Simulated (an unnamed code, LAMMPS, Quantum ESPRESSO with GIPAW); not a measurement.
# Si6Al2H4O17: which units give the 17O lines?

The model is a hydrous aluminosilicate glass of 29 atoms, Si6Al2H4O17, relaxed by DFT. Its 17O parameters were calculated by GIPAW (PBE, shifts against liquid water), field gradients by PAW.

Simulated spectrum: 17O fast MAS, 20 T (115.5 MHz), central transition to second order, lines broadened by 12 ppm; rigid lattice, with dipolar and J couplings and satellite transitions left out.

δ (ppm), intensity and a bar:
```
    118.6       0.00 
    112.2       0.00 
    105.9       0.00 
     99.5       0.00 
     93.2       0.00 
     86.8       0.01 
     80.4       0.01 
     74.1       0.02 #
     67.7       0.04 #
     61.4       0.11 ###
     55.0       0.23 #######
     48.6       0.45 ##############
     42.3       0.76 #######################
     35.9       0.98 #############################
     33.8       1.00 ##############################
     29.6       0.94 ############################
     23.2       0.71 #####################
     16.9       0.51 ###############
     10.5       0.37 ###########
      4.1       0.29 #########
     -2.2       0.22 #######
     -8.6       0.19 ######
    -14.9       0.16 #####
    -21.3       0.10 ###
    -27.7       0.06 ##
    -34.0       0.04 #
    -40.4       0.03 #
    -46.7       0.02 
    -53.1       0.01 
    -59.5       0.00 
    -65.8       0.00 
    -72.2       0.00 
    -78.5       0.00 
    -84.9       0.00 
    -91.2       0.00 
    -97.6       0.00 
   -103.4       0.00
```

Well-separated maxima, weaker and overlapping ones left out (ppm: height): 33.8: 1.00.

```
line  δ_iso (ppm)  span on the shift scale (ppm)  |C_Q| (MHz)   η_Q
   1         67.3                           39.1         5.59  0.48
   2         59.1                           46.8         5.97  0.38
   3         52.7                           33.5         4.26  0.97
   4         52.6                           53.3         5.91  0.27
   5         52.2                           58.1         5.57  0.35
   6         48.2                           45.5         4.34  0.67
   7         46.7                           63.0         6.07  0.16
   8         45.5                           44.8         6.02  0.41
   9         44.7                           73.5         6.37  0.07
  10         41.9                           36.7         3.97  0.48
  11         37.0                           36.4         7.12  0.68
  12         36.2                           56.6         3.92  0.28
  13         36.1                           48.1         4.54  0.27
  14         34.8                           33.4         7.51  0.60
  15         27.3                           67.9         5.44  0.09
  16         22.2                           45.4         7.50  0.96
  17         20.6                           46.9         7.44  0.61
```

Q: Sort the O atoms by their surroundings.

In the model: bridging Si-O-Si: lines 1, 2, 4, 5, 7, 8, 9; bridging Al-O-Si: lines 3, 6, 10, 12, 13, 15; bridging Al-OH-Si: lines 11, 14; Si-OH: lines 16, 17. Some classes lie closer than the error of the calculation, or overlap, so these parameters alone don't settle every line.

```
atom       surroundings  mean bond (Å)  bridge angle (°)  δ_iso (ppm)
 O18   bridging Si-O-Si          1.656               128         67.3
 O26   bridging Si-O-Si          1.643               129         59.1
 O20   bridging Al-O-Si          1.728               128         52.7
 O19   bridging Si-O-Si          1.627               142         52.6
 O16   bridging Si-O-Si          1.635               136         52.2
 O24   bridging Al-O-Si          1.689               119         48.2
 O28   bridging Si-O-Si          1.622               147         46.7
 O27   bridging Si-O-Si          1.623               134         45.5
 O14   bridging Si-O-Si          1.626               153         44.7
 O21   bridging Al-O-Si          1.691               125         41.9
 O29  bridging Al-OH-Si          1.765               125         37.0
 O15   bridging Al-O-Si          1.646               137         36.2
 O17   bridging Al-O-Si          1.688               134         36.1
 O25  bridging Al-OH-Si          1.792               125         34.8
 O23   bridging Al-O-Si          1.648               167         27.3
 O13              Si-OH          1.678                 -         22.2
 O22              Si-OH          1.627                 -         20.6
```

Al-O-Si bridges have a mean P_Q of 4.6 MHz and Si-O-Si bridges 6.0 MHz, the drop that parts them in ¹⁷O MQMAS. Over the 7 sites of class bridging Si-O-Si, δ_iso falls with the mean bridging angle, by 0.66 ppm for each degree (correlation -0.75; few points, so a rough guide). The shares of structural units belong to this one small cell, cooled at 10 K/ps, and are not those of a real glass. The protons were placed by hand on the quenched network, so some sit on bridging oxygens, where a real glass might have hydrolysed the bridge. In tests on four oxide crystals this set-up gave field gradients 4 to 9 % above those of a second PAW code at oxygen, and 6 % below at Al in corundum. The k mesh (2×2×2, shifted) is coarse and was not converged for this cell. The reference line of 17O has a scatter of 5.0 ppm.

Wall times in the study that this comes from, which may hold more runs than are used here (PBE, Al2Si6H4O17, 29 atoms, k-mesh 2×2×2), on shared hosts:

| program | run | cutoff | hardware | wall time |
| --- | --- | --- | --- | --- |
| unnamed code | SCF and fields at the nuclei | 420 eV | 4 threads of Arm Neoverse V1 | 7.8 s |

Each time is that of one step. Some steps read the files of earlier runs, which need not all be listed here.

[Logs are printed without paths, hosts, clocks, repeated set-up lines and the standing remarks that a program may print on its own settings, such as how far it seeks lower states.]

[Hosts, paths, dates, database ids (printed as entryN), source tags and the programs' standing remarks are cut or masked in the printed files.]

[Where a shifted k mesh is named, it is that of the shielding runs; field gradients and relaxations by the unnamed code can have run on the unshifted mesh.]

[This study's Quantum ESPRESSO runs used a patched development version (8.0dev).]
